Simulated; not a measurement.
# RbLiPdC2 (built on the sites of a database entry of Rb2PdC2): phonon inputs changed, part 3 of 3

Wanted: the effect of changed and faulty phonon settings on RbLiPdC2 (built on the sites of a database entry of Rb2PdC2).

DFT RPBE, scalar-relativistic, plane waves, PAW.

So far, highest frequency on the path or at a solved wavevector (cm⁻¹): step 3 (phonons on a q mesh) 1819.

The structure was built from a prototype and need not be the compound's stable phase.

## (5) Test: spin polarisation on

The change under test: spin polarisation on. A non-magnetic cell should fall back to the same result. Against the base run the input also has no typed dielectric and Born tensors, no q mesh and Gaussian smearing of 0.05 eV.

input.yaml

```yaml
crystal:
  lattice:
    - [5.1190258016, -3.0861e-06, 0.0]
    - [-2.5595102282, 4.4332079299, 0.0]
    - [0.0, 0.0, 5.2840897053]
  atoms:
    - { symbol: Rb, position: [0.3333333333, 0.6666666667, 0.3590777964], spin: 1.0 }
    - { symbol: Li, position: [0.6666666667, 0.3333333333, 0.8474530493] }
    - { symbol: Pd, position: [0.0, 0.0, -0.0702866388] }
    - { symbol: C, position: [0.0, 0.0, 0.311581815] }
    - { symbol: C, position: [0.0, 0.0, 0.5521739781] }
kpoints:
  mp_grid: { grid: [6, 6, 4] }
hamiltonian:
  xc: rpbe
scf:
  occupations: { method: gaussian, width: 0.05 }
output:
  eigenvalues: true
  populations: true
magnetization:
  spin_polarized: true
phonons:
  method: dfpt
```

Started as:

```sh
$ dft run input.yaml --threads 8 --pin off --max-ram 14336MiB --backend cpu --events-out ev --progress --plain --runs-dir out
```

Numbers of over 12 decimals in the logs are rounded to 6 here.

The program printed:

```text
[...]
Crystal: 5 atoms, lattice volume = 119.916 Å³
Basis set: ecut = 420 eV, 2375 PW (Γ), exchange–correlation on 72×72×72 points (8 copies of the dense FFT grid, shifted against one another)
Bands: 25, of which v1, the nominal top of the filled ones, is band 19 counted from 1 (18 counted from 0)
Symmetry: 6 space group operations
[...]
k-points: 24 of 144 (time reversal used)
[...]
Starting moments: Σ|m| = 1 μB on 1 of 5 sites
[...]
SCF 1 converged in 14 iterations: F = -10964.035324 eV  dr2 = 7.81e-9
[...]
Bands: 24, of which v1, the nominal top of the filled ones, is band 19 counted from 1 (18 counted from 0)
k-points: 47 of 144 (irreducible under 2 space group operations, time reversal used)
[...]
Stability of the state it starts from, as read at its close in the collinear treatment: not read negative (Ritz values of 1 − χ₀K, real part plus size of imaginary part, from 0.81 to 0.84, by its mixing steps under the symmetry group of the SCF that read it); its run was given moments
[...]
SCF iter   1: F=—  HF=-10964.035323 eV  |F-HF|=—  |Δ(HF+E_count)|=         —  Δρ=9.33e-7 (↑9.33e-7 ↓9.33e-7)  dr2=7.70e-9  dr2_m=0.00e0  M=0.000 μB ∫|m|=0.000 μB  β_m=0.30  ethr=5.10e-8  ⟨swp⟩=4.2  Hψ=9425  notcnv=0
[...]
spin=Collinear: Resta preconditioning applied to the charge; magnetization (m = ρ↑ − ρ↓) channel mixes plain (no charge-response kernel on spin).
SCF iter   2: F=—  HF=-10964.035324 eV  |F-HF|=—  |Δ(HF+E_count)|=   8.47e-7  Δρ=7.25e-7 (↑7.25e-7 ↓7.25e-7)  dr2=5.43e-9  dr2_m=0.00e0  M=0.000 μB ∫|m|=0.000 μB  β_m=0.65  ethr=2.03e-11  ⟨swp⟩=3.1  Hψ=2271  notcnv=0
[...]
SCF iter   7: F=-10964.035324 eV  HF=-10964.035324 eV  |F-HF|=7.28e-12  |Δ(HF+E_count)|=  2.36e-11  Δρ=2.08e-8 (↑2.08e-8 ↓2.08e-8)  dr2=2.68e-12  dr2_m=0.00e0  M=0.000 μB ∫|m|=0.000 μB  ethr=1.00e-12  ⟨swp⟩=5.0  Hψ=5261  notcnv=0
SCF 2 converged in 7 iterations: F = -10964.035324 eV  dr2 = 2.68e-12
[...]
SCF converged after 7 iterations
Magnetization: 0.0000 μB (19.0000 up, 19.0000 down)
Absolute magnetization: 0.0000 μB (∫|ρ↑−ρ↓|)
[...]
Per-site moments (μB) at R_I (Å): [(0.0, 1.223519), (0.0, 1.232246), (0.0, 0.822918), (0.0, 0.524416), (0.0, 0.524416)]
Free energy (F): -10964.035324 eV
[...]
Internal energy: -10964.035324 eV  (E = F + TS)
E sigma→0 (E₀):  -10964.035324 eV
Fermi energy:    4.609575 eV
[...]
--- Band table (eV; the first three rows and the last of 94) ---
  k-point 0 ↑: bands = [... 15 lower, 2.1457, 2.2536, 2.7131, 2.7131, 8.2892, 9.1167, 9.4332, 9.4332, ... 1 higher]
  k-point 1 ↑: bands = [... 15 lower, 2.6826, 2.6826, 3.2380, 3.2380, 7.8104, 8.1159, 8.1159, 8.5787, ... 1 higher]
  k-point 2 ↑: bands = [... 15 lower, 2.6778, 2.6778, 4.0623, 4.0623, 7.0586, 7.0586, 7.4278, 8.1377, ... 1 higher]
  k-point 46 ↓: bands = [... 15 lower, 2.8052, 3.0529, 3.2321, 3.2864, 5.9034, 6.7588, 8.0329, 9.1777, ... 1 higher]
[...]
ASR residual: 6.949e-5 → 0.000e0 eV/Å²; symmetrization residual: 1.111e-4 eV/Å²
  ASR residual per site (eV/Å²): 4.71e-5 5.62e-5 6.10e-5 6.65e-5 6.95e-5
[...]
non-analytic LO–TO correction: not included (Born effective charges unavailable; polar crystals: no LO–TO splitting at Γ)
--- Löwdin populations: 5 sites ---
  site symbol       q [e]    m [muB]
     0     Rb      8.4016     0.0000
     1     Li      2.4867     0.0000
     2     Pd     17.3592     0.0000
     3      C      4.6959     0.0000
     4      C      4.6974     0.0000
  spilling = 0.009452 (of n_electrons = 38.000000)
```

The job ended after 28 s (8 threads of Intel Xeon Platinum 8488C (Sapphire Rapids), shared host; peak memory 1.2 GiB; 3.1 min of CPU time).

This step gave:

- gap by spin: 0.9325, 0.9325 eV
- sum-rule residual before enforcement: 6.95e-5 eV/Å²

Without the LO-TO term. Patterns of degenerate modes are one choice out of their space. Modes at Γ, with each element's share of the kinetic energy:

| mode | frequency (cm⁻¹) | symmetry | Rb % | Li % | Pd % | C % |
| --- | --- | --- | --- | --- | --- | --- |
| 1 | 0.0 | acoustic | 38 | 3 | 48 | 11 |
| 2 | 0.0 | acoustic | 38 | 3 | 48 | 11 |
| 3 | 0.0 | acoustic | 38 | 3 | 48 | 11 |
| 4 | 23.4 | A1 | 53 | 5 | 33 | 8 |
| 5 | 83.9 | E | 4 | 82 | 11 | 3 |
| 6 | 83.9 | E | 4 | 82 | 11 | 3 |
| 7 | 110.9 | E | 54 | 14 | 32 | 0 |
| 8 | 110.9 | E | 54 | 14 | 32 | 0 |
| 9 | 144.3 | A1 | 8 | 91 | 0 | 0 |
| 10 | 307.7 | E | 3 | 1 | 8 | 88 |
| 11 | 307.7 | E | 3 | 1 | 8 | 88 |
| 12 | 366.3 | E | 1 | 0 | 1 | 98 |
| 13 | 366.3 | E | 1 | 0 | 1 | 98 |
| 14 | 509.1 | A1 | 0 | 0 | 19 | 81 |
| 15 | 1818.0 | A1 | 0 | 0 | 0 | 100 |

With spin polarisation on the modes at Γ move by less than 0.1 cm⁻¹.

## (6) Summary of results

| Item | Value |
| --- | --- |
| highest optical mode at the zone centre (no LO-TO term), base | 1818 cm⁻¹ |
| lowest optical zone-centre mode, base | 23.4 cm⁻¹ |
| highest optical mode at the zone centre (no LO-TO term), spin polarisation on | 1818 cm⁻¹ |
| lowest optical zone-centre mode, spin polarisation on | 23.4 cm⁻¹ |

What this shows: Of the tests that ran, the largest move (62.5 cm⁻¹) comes with Fermi-Dirac smearing 1 eV. With Fermi-Dirac smearing 1 eV the modes at Γ move by up to 62.5 cm⁻¹, and the result is not to be trusted. With spin polarisation on the modes at Γ move by less than 0.1 cm⁻¹. The base run itself has imaginary modes: it ran to its end, but the structure is not a minimum. With the field response the log warns that the k mesh is coarse for the force constants too, so the frequencies may not be converged. The program warns that the interpolation holds no quadrupole term, so branches close to Γ can be off in this crystal. In at least one run the field response is not settled by the k meshes in reach, so its dielectric tensor, Born charges and longitudinal modes are rough. The program warns that the Raman tensors are not converged in the k mesh, so the intensities are rough. The starting cell was built on a prototype and not taken from a measurement, so the phase need not exist. These are harmonic frequencies at zero temperature: anharmonic shifts, linewidths and thermal expansion are left out.

[Logs are printed without paths, hosts, clocks, repeated set-up lines and the standing remarks that a program may print on its own settings, such as how far it seeks lower states.]

[Hosts, paths, dates, database ids (printed as entryN), source tags and the programs' standing remarks are cut or masked in the printed files.]
